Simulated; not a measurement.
# SrAsPt (P6_3/mmc): electron–phonon coupling and resistivity

Question: is the lattice of SrAsPt (P6_3/mmc) stable, and if so, what are its coupling constant and resistivity?

Main program and level: unnamed code; DFT PBEsol, scalar-relativistic, plane waves, PAW.

### Step 1. The structure

Symmetry: P6_3/mmc, No. 194, hexagonal system. The conventional cell has a = 4.258 Å, b = 4.258 Å, c = 9.063 Å, α = 90.00°, β = 90.00°, γ = 120.00°. Nearest to Sr lie 6 Pt at 3.34 Å and 6 As at 3.34 Å. As has 3 Pt at 2.46 Å and 6 Sr at 3.34 Å nearest. Nearest to Pt lie 3 As at 2.46 Å and 6 Sr at 3.34 Å. Farther neighbours are not listed.

### Step 2. Relaxing cell and atoms

The structure is brought to rest under this functional.

input.yaml reads:

```yaml
crystal:
  lattice:
    - [4.2575144089, 0.0, 0.0]
    - [-2.1287572044, 3.687115635, 0.0]
    - [0.0, 0.0, 9.06349631]
  atoms:
    - { symbol: Sr, position: [0.0, 0.0, 0.5] }
    - { symbol: Sr, position: [0.0, 0.0, 0.0] }
    - { symbol: As, position: [0.33333333, 0.66666667, 0.75] }
    - { symbol: As, position: [0.66666667, 0.33333333, 0.25] }
    - { symbol: Pt, position: [0.33333333, 0.66666667, 0.25] }
    - { symbol: Pt, position: [0.66666667, 0.33333333, 0.75] }
kpoints:
  mp_grid: { grid: [9, 9, 4] }
hamiltonian:
  xc: pbesol
scf:
  occupations: { method: gaussian, width: 0.1 }
output:
  forces: true
  stress: true
  eigenvalues: true
relax:
  adjacent_minimum: "off"
  f_tol: 0.005
  max_steps: 80
  cell: { stress_tol: 0.05 }
```

The run is started by

```console
> dft run input.yaml --threads 16 --pin off --max-ram 61440MiB --backend cuda --events-out ev --progress --plain --runs-dir out
```

Numbers of over 12 decimals in the logs are rounded to 6 here.

Log:

```text
Engine: dft, aarch64-unknown-linux-gnu
Pseudopotentials: kind: paw
Pseudopotential: Sr, paw, valence charge 10, recommended cutoff 420 eV (normal), Sr.paw
Pseudopotential: As, paw, valence charge 15, recommended cutoff 420 eV (normal), As.paw
Pseudopotential: Pt, paw, valence charge 18, recommended cutoff 420 eV (normal), Pt.paw
Functional definition: PBEsol
  exchange = pbesol_x
  correlation = pbesol_c
concurrent solve slots: 12 of 16 are kept, ahead of what memory takes: no pass of the eigensolver takes more rounds on 12
[...]
Crystal: 6 atoms, lattice volume = 142.278 Å³
Basis set: ecut = 420 eV, 2773 PW (Γ), exchange–correlation on 60×60×128 points (8 copies of the dense FFT grid, shifted against one another)
Bands: 52, of which v1, the nominal top of the filled ones, is band 43 counted from 1 (42 counted from 0)
Symmetry: 24 space group operations
Space group: P63/mmc (ITA 194), of the structure as read, at distance tolerance 5.2e-5 Å
k-points: 36 of 324
Non-local potential: Sr, projectors of the file, l = 0: 3, l = 1: 2, l = 2: 2
Non-local potential: As, projectors of the file, l = 0: 2, l = 1: 2, l = 2: 3, l = 3: 1
Non-local potential: Pt, projectors of the file, l = 0: 3, l = 1: 2, l = 2: 2, l = 3: 1
PAW form: soft (Blöchl's): semilocal exchange-correlation on the pseudo side does not see the compensation charge
PAW frozen core: Sr, regenerated for the run's functional, and the local potential with it (the file was generated under x = pbe(κ = 0.804, μ = 0.219515), c = pbe(β = 0.066725))
PAW frozen core: As, regenerated for the run's functional, and the local potential with it (the file was generated under x = pbe(κ = 0.804, μ = 0.219515), c = pbe(β = 0.066725))
PAW frozen core: Pt, regenerated for the run's functional, and the local potential with it (the file was generated under x = pbe(κ = 0.804, μ = 0.219515), c = pbe(β = 0.066725))
PAW one-centre angular grid: Sr, 110 points (default); XC on 64 Gauss nodes
PAW one-centre angular grid: As, 590 points (default); XC on 64 Gauss nodes
PAW one-centre angular grid: Pt, 590 points (default); XC on 64 Gauss nodes
Initial density: superposition of atomic densities (neutral atoms: chi_scale 0, normalization atom), corrected by the library's trained network
Initial wavefunctions: pseudopotential atomic-orbital guess
[...]
Functional: x = pbesol(κ = 0.804, μ = 0.123457), c = pbesol(β = 0.046)
SCF iter   1: F=—  HF=-41384.100293 eV  |F-HF|=—  |Δ(HF+E_count)|=         —  Δρ=3.27e-3  dr2=1.78e-2  ethr=1.77e-3  ⟨swp⟩=8.6  Hψ=8124  notcnv=0  defer=21
preconditioner: auto → Kerker (q_TF=auto, 2.509 Å⁻¹)  [metal: Δε(μ)=0.029 eV  Ē_g=10.697 eV  σ=0.100 eV  W_gap=0.16  n_scr=36 (ndim 8)  ℏωp=21.1 eV  f_vac=0.000  D(μ)=5.22/eV (n_scr^D=36)]
SCF iter   2: F=—  HF=-41384.103531 eV  |F-HF|=—  |Δ(HF+E_count)|=   3.24e-3  Δρ=2.10e-3  dr2=7.89e-3  ethr=2.07e-5  ⟨swp⟩=2.9  Hψ=3804  notcnv=0  defer=28
[...]
SCF iter   9: F=-41384.101854 eV  HF=-41384.101854 eV  |F-HF|=1.18e-8  |Δ(HF+E_count)|=   1.03e-8  Δρ=2.19e-6  dr2=1.54e-8  ethr=1.16e-10  ⟨swp⟩=9.9  Hψ=7230  notcnv=0
SCF 1 converged in 9 iterations: F = -41384.101854 eV  dr2 = 1.54e-8
  greatest PAW one-centre occupation: 1.000 electrons in one spin orbital (limit 2), on the Pt atom at site 5 (counted from 0), in its partial waves of l = 0
relax step   1: F+E_penalty+E_count = -41384.10185367 eV  Δ(F+E_penalty+E_count) = +0.000e0 eV  max|allowed force component| = 1.480e-16 eV/Å  Δτ_max = 0.0000 Å  P = -1.788 GPa  Ω = 142.278 Å³  (9 SCF iters, dr2 threshold 1.00e-7 eV, accepted)
concurrent solve slots: 12 of 16 are kept, ahead of what memory takes: no pass of the eigensolver takes more rounds on 12
[...]
Crystal: 6 atoms, lattice volume = 137.399 Å³
Basis set: ecut = 420 eV, 2651 PW (Γ), exchange–correlation on 60×60×128 points (8 copies of the dense FFT grid, shifted against one another)
[...]
iter 1 solved again at ethr=6.15e-5 eV; its pass at ethr=3.10e-3 eV (dr2=5.29e-2 eV) is discarded
SCF iter   1: F=—  HF=-41384.132776 eV  |F-HF|=—  |Δ(HF+E_count)|=         —  Δρ=4.28e-3  dr2=5.43e-2  ethr=6.15e-5  ⟨swp⟩=1.7  Hψ=8576  notcnv=0
[...]
SCF 2 converged in 7 iterations: F = -41384.121258 eV  dr2 = 7.19e-8
relax step   2: F+E_penalty+E_count = -41384.12125752 eV  Δ(F+E_penalty+E_count) = -1.940e-2 eV  max|allowed force component| = 9.252e-17 eV/Å  Δτ_max = 0.0000 Å  P = +0.725 GPa  Ω = 137.399 Å³  energy of the carried Pulay correction = +6.696e-4 eV  (7 SCF iters, dr2 threshold 6.00e-7 eV, accepted)
[...]
SCF 3 converged in 6 iterations: F = -41384.123660 eV  dr2 = 5.07e-8
relax step   3: F+E_penalty+E_count = -41384.12366050 eV  Δ(F+E_penalty+E_count) = -2.403e-3 eV  max|allowed force component| = 3.315e-17 eV/Å  Δτ_max = 0.0000 Å  P = -0.021 GPa  Ω = 138.668 Å³  energy of the carried Pulay correction = +4.911e-4 eV  (6 SCF iters, dr2 threshold 6.00e-7 eV, accepted)
[...]
SCF 4 converged in 6 iterations: F = -41384.123180 eV  dr2 = 2.84e-11
relax step   4: F+E_penalty+E_count = -41384.12318049 eV  Δ(F+E_penalty+E_count) = +4.800e-4 eV  max|allowed force component| = 1.087e-16 eV/Å  Δτ_max = 0.0000 Å  P = -0.021 GPa  Ω = 138.668 Å³  stress off target by 3.91e-2 GPa  SCF on the basis re-selected at this cell (its energy is not comparable with the rows above)  (6 SCF iters)
[...]
SCF converged after 6 iterations
Free energy (F): -41384.123180 eV
Harris-Foulkes:  -41384.123180 eV  (|F-HF|=7.28e-12)
Internal energy: -41384.096757 eV  (E = F + TS)
E sigma→0 (E₀):  -41384.109969 eV
Entropy (-TS):   -0.026424 eV (-4.404 meV/atom)
Fermi energy:    11.996256 eV
--- Per-component energies (eV) ---
  E_band       = -1164.426205
  E_kinetic    = 1980.943292
  E_local      = -9932.294178  (includes V_loc(G=0)·N_el)
  E_nonlocal   = -521.493260
  E_hartree    = 4304.883647
  E_xc         = -1024.155455
  E_vxc        = -1090.158613  (∫ρ·V_xc dr)
  E_paw        = -27512.006456  (= ΣΔE_a)
  E_vpaw       = -211.190809  (= ΣTr[D̂ρ^β])
  E_aug_tail   = 0.000371  (compensation charges beyond the density's cutoff)
  E_ewald      = -8682.750232
  E_core_change = 2.775515  (= ΣΔE_core)
  E_smearing   = -0.026424  (= −TS)
  E_closure    = -0.000000  (closes the sum)
  Σ components = -41384.123180   (vs F -41384.123180, Δ=0.00e0)
--- Forces (eV/Å), atoms counted from 1 ---
  atom   1  Sr     0.00000000    -0.00000000     0.00000000
  atom   2  Sr     0.00000000     0.00000000    -0.00000000
  atom   3  As     0.00000000     0.00000000     0.00000000
  atom   4  As     0.00000000     0.00000000     0.00000000
  atom   5  Pt     0.00000000     0.00000000     0.00000000
  atom   6  Pt    -0.00000000    -0.00000000     0.00000000
  max |Σ_I F_I| component: 1.39e-17 eV/Å
--- Stress (GPa, compression-positive) ---
       -0.011921       0.000000       0.000000
        0.000000      -0.011921       0.000000
        0.000000       0.000000      -0.039080
  P = ⅓ Tr σ = -0.0210 GPa (-0.210 kbar)
--- Band table (eV; the first three rows and the last of 36) ---
  k-point 0: bands = [... 39 lower, 10.5638, 13.0152, 13.4264, 13.4264, 13.5808, 14.5458, 14.5735, 14.5735, ... 5 higher]
  k-point 1: bands = [... 39 lower, 10.4210, 13.1490, 13.5095, 13.5668, 13.5668, 14.3432, 14.3432, 14.6745, ... 5 higher]
  k-point 2: bands = [... 39 lower, 10.1187, 13.3506, 13.3506, 13.9230, 13.9230, 13.9230, 13.9230, 15.1517, ... 5 higher]
  k-point 35: bands = [... 39 lower, 9.4310, 9.9820, 9.9820, 12.2652, 12.2652, 13.3898, 13.3898, 16.6167, ... 5 higher]
--- Relaxed structure (3 steps of the walk, 3 accepted, 1 SCFs on fresh bases) ---
  F+E_penalty+E_count = -41384.12318049 eV   max|allowed force component| = 1.087e-16 eV/Å   (the final SCF, on the basis selected at the relaxed cell)
  cell:  # Å, volume = 138.6682 Å³
    - [4.239703, -2.874689719907001e-11, 0.0]
    - [-2.119852, 3.671691, 0.0]
    - [0.0, 0.0, 8.907901]
  atoms:
    - { symbol: Sr, position: [0, 0, 0.500000] }
    - { symbol: Sr, position: [0, 0, 0] }
    - { symbol: As, position: [0.333333, 0.666667, 0.750000] }
    - { symbol: As, position: [0.666667, 0.333333, 0.250000] }
    - { symbol: Pt, position: [0.333333, 0.666667, 0.250000] }
    - { symbol: Pt, position: [0.666667, 0.333333, 0.750000] }
```

The job ended after 3.1 s (1 × NVIDIA GB200 with 16 threads of Arm Neoverse V2, shared host; peak memory 1.2 GiB).

Step by step:

```
step  energy less that of the first step (eV)  largest force component (eV/Å)  pressure (GPa)  volume (Å³)
   1                                   0.0000                          0.0000           -1.79       142.28
   2                                  -0.0194                          0.0000            0.73       137.40
   3                                  -0.0218                          0.0000           -0.02       138.67
   4                                  -0.0213                          0.0000           -0.02       138.67
```

The log counts 1 steps on a newly chosen plane-wave basis, not all of them marked here; energy and pressure can jump at such steps.

The run keeps the 24 symmetry operations that it works with, so distortions that break them were not tested.

```
conventional cell, symmetrised  before  after  change
                         a (Å)   4.258  4.240  -0.4 %
                         b (Å)   4.258  4.240  -0.4 %
                         c (Å)   9.063  8.908  -1.7 %
              volume (Å³/atom)   23.71  23.11  -2.5 %
```

The relaxed structure:

```cif
data_structure
_symmetry_space_group_name_H-M 'P 1'
_symmetry_Int_Tables_number 1
_cell_length_a 4.2397
_cell_length_b 4.2397
_cell_length_c 8.9079
_cell_angle_alpha 90.000
_cell_angle_beta 90.000
_cell_angle_gamma 120.000
_cell_volume 138.67
loop_
_atom_site_label
_atom_site_type_symbol
_atom_site_fract_x
_atom_site_fract_y
_atom_site_fract_z
_atom_site_occupancy
Sr1 Sr 0.00000 0.00000 0.50000 1
Sr2 Sr 0.00000 0.00000 0.00000 1
As3 As 0.33333 0.66667 0.75000 1
As4 As 0.66667 0.33333 0.25000 1
Pt5 Pt 0.33333 0.66667 0.25000 1
Pt6 Pt 0.66667 0.33333 0.75000 1
```

This step gave:

```
pressure          : -0.02097 GPa
volume per atom   : 23.11 Å³/atom
metallic on mesh  : yes
gap on the k-mesh : 0 eV
```

The largest force is now zero by symmetry and the largest stress component 0.039 GPa.

### Step 3. Tight relaxation

No force is left; the cell is relaxed once more with another smearing and tight thresholds.

input.yaml reads:

```yaml
crystal:
  lattice:
    - [4.2397032687, 0.0, 0.0]
    - [-2.1198516343, 3.6716907352, 0.0]
    - [0.0, 0.0, 8.9079012628]
  atoms:
    - { symbol: Sr, position: [0.0, 0.0, 0.5] }
    - { symbol: Sr, position: [0.0, 0.0, 0.0] }
    - { symbol: As, position: [0.3333333333, 0.6666666667, 0.75] }
    - { symbol: As, position: [0.6666666667, 0.3333333333, 0.25] }
    - { symbol: Pt, position: [0.3333333333, 0.6666666667, 0.25] }
    - { symbol: Pt, position: [0.6666666667, 0.3333333333, 0.75] }
kpoints:
  mp_grid: { grid: [9, 9, 3] }
hamiltonian:
  xc: pbesol
scf:
  occupations: { method: methfessel_paxton, width: 0.2 }
output:
  forces: true
  stress: true
  eigenvalues: true
relax:
  adjacent_minimum: "off"
  f_tol: 0.001
  max_steps: 60
  cell: { stress_tol: 0.01 }
```

Log:

```text
[the first part of the log is left out]
  E_closure    = -0.000000  (closes the sum)
  Σ components = -41384.113467   (vs F -41384.113467, Δ=0.00e0)
[...]
--- Stress (GPa, compression-positive) ---
        0.006272       0.000000      -0.000000
        0.000000       0.006272       0.000000
       -0.000000       0.000000       0.002550
  P = ⅓ Tr σ = 0.0050 GPa (0.050 kbar)
--- Band table (eV; the first three rows and the last of 24) ---
[...]
--- Relaxed structure (2 steps of the walk, 2 accepted, 1 SCFs on fresh bases) ---
[...]
cell:  # Å, volume = 138.6600 Å³
    - [4.238629, -2.8860192428252692e-11, 0.0]
    - [-2.119315, 3.670761, 0.0]
    - [0.0, 0.0, 8.911887]
  atoms:
    - { symbol: Sr, position: [0, 0, 0.5] }
    - { symbol: Sr, position: [0, 0, 0] }
    - { symbol: As, position: [0.333333, 0.666667, 0.75] }
    - { symbol: As, position: [0.666667, 0.333333, 0.25] }
    - { symbol: Pt, position: [0.333333, 0.666667, 0.25] }
    - { symbol: Pt, position: [0.666667, 0.333333, 0.75] }
```

Elapsed: 3 s, on 1 × NVIDIA GB200 with 16 threads; peak memory 1.1 GiB; 5.4 s of CPU time.

Little changed from the start: no atom moved by 0.005 Å and no cell edge by 0.1 %.

Numbers from this step:

```
pressure : 0.005032 GPa
```

The largest force is now zero by symmetry and the largest stress component 0.0063 GPa, small enough for phonons.

(Part 1 of 3 ends here.)

[Logs are printed without paths, hosts, clocks, repeated set-up lines and the standing remarks that a program may print on its own settings, such as how far it seeks lower states.]

[Hosts, paths, dates, database ids (printed as entryN), source tags and the programs' standing remarks are cut or masked in the printed files.]
